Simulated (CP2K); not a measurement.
Two runs for the C K edge of 2-methylpyrrole. Run A: CP2K XAS_TDP, all-electron GAPW, PBEh(45%), aug-cc-pVDZ, TDA, no relativity. Run B has a fault in its input.

First lines with a strength over 0.0015. A:

| atom | energy (eV) | states | strength, one atom |
| --- | --- | --- | --- |
| C1 (bonded to C and 3 H) | 283.82 | 1 | 0.0049 |
|  | 284.26 | 1 | 0.0139 |
|  | 284.64 | 1 | 0.0183 |
|  | 284.99 | 1 | 0.0037 |
|  | 285.30 | 1 | 0.0048 |
| C2 (bonded to 2 C and N) | 282.84 | 1 | 0.0542 |
|  | 285.54 | 1 | 0.0023 |
|  | 286.18 | 1 | 0.0033 |
|  | 286.29 | 1 | 0.0020 |
|  | 287.04 | 1 | 0.0039 |
| C3 (bonded to 2 C and H) | 282.33 | 1 | 0.0471 |
|  | 283.67 | 1 | 0.0056 |
|  | 284.11 | 1 | 0.0046 |
|  | 284.21 | 1 | 0.0047 |
|  | 284.85 | 1 | 0.0022 |
| C4 (bonded to 2 C and H) | 282.20 | 1 | 0.0489 |
|  | 283.75 | 1 | 0.0065 |
|  | 284.25 | 1 | 0.0026 |
|  | 284.31 | 1 | 0.0041 |
|  | 285.37 | 1 | 0.0029 |
| C5 (bonded to C, N and H) | 282.67 | 1 | 0.0514 |
|  | 284.36 | 1 | 0.0096 |
|  | 285.18 | 1 | 0.0028 |
|  | 286.15 | 2 | 0.0049 |
|  | 286.35 | 1 | 0.0026 |

B:

| atom | energy (eV) | states | strength, one atom |
| --- | --- | --- | --- |
| C1 (bonded to C and 3 H) | 284.05 | 1 | 0.0107 |
|  | 284.23 | 1 | 0.0080 |
|  | 284.89 | 1 | 0.0073 |
|  | 285.32 | 1 | 0.0044 |
|  | 285.49 | 1 | 0.0037 |
| C2 (bonded to 2 C and N) | 281.71 | 1 | 0.0063 |
|  | 282.96 | 1 | 0.0378 |
|  | 283.06 | 1 | 0.0102 |
|  | 285.42 | 1 | 0.0017 |
|  | 285.68 | 1 | 0.0018 |
| C3 (bonded to 2 C and H) | 282.35 | 1 | 0.0460 |
|  | 283.94 | 1 | 0.0023 |
|  | 283.97 | 1 | 0.0062 |
|  | 284.30 | 1 | 0.0016 |
|  | 284.42 | 1 | 0.0044 |
| C4 (bonded to 2 C and H) | 280.15 | 1 | 0.0030 |
|  | 281.97 | 1 | 0.0019 |
|  | 282.30 | 1 | 0.0430 |
|  | 284.27 | 1 | 0.0083 |
|  | 284.41 | 1 | 0.0040 |
| C5 (bonded to C, N and H) | 280.96 | 1 | 0.0046 |
|  | 282.71 | 1 | 0.0369 |
|  | 282.81 | 1 | 0.0119 |
|  | 284.94 | 1 | 0.0027 |
|  | 285.04 | 1 | 0.0081 |

Q: What went wrong in run B?

The box is far too small for the diffuse states (box margin (Å) to 2). Against PBEh(45%) in aug-cc-pVDZ, the leading line moves by +0.02 eV, to 282.35 eV. For C1, C2, C4 and C5 the rule picks another line of the list in the two runs, so no shift is given. The next line of C3 over the strength cut lies 1.59 eV higher, against 1.34. Another fault could leave a like mark.

Run times and hardware (CP2K, PBEh(45%), all-electron, C5H7N, 13 atoms, basis aug-cc-pVDZ), all on 2 threads of Arm Neoverse V2, shared host:

| run | wall time |
| --- | --- |
| core-level spectrum | 95 s |
| core-level spectrum (altered settings) | 88 s |

[Hosts, paths, dates, database ids (printed as entryN), source tags and the programs' standing remarks are cut or masked in the printed files.]
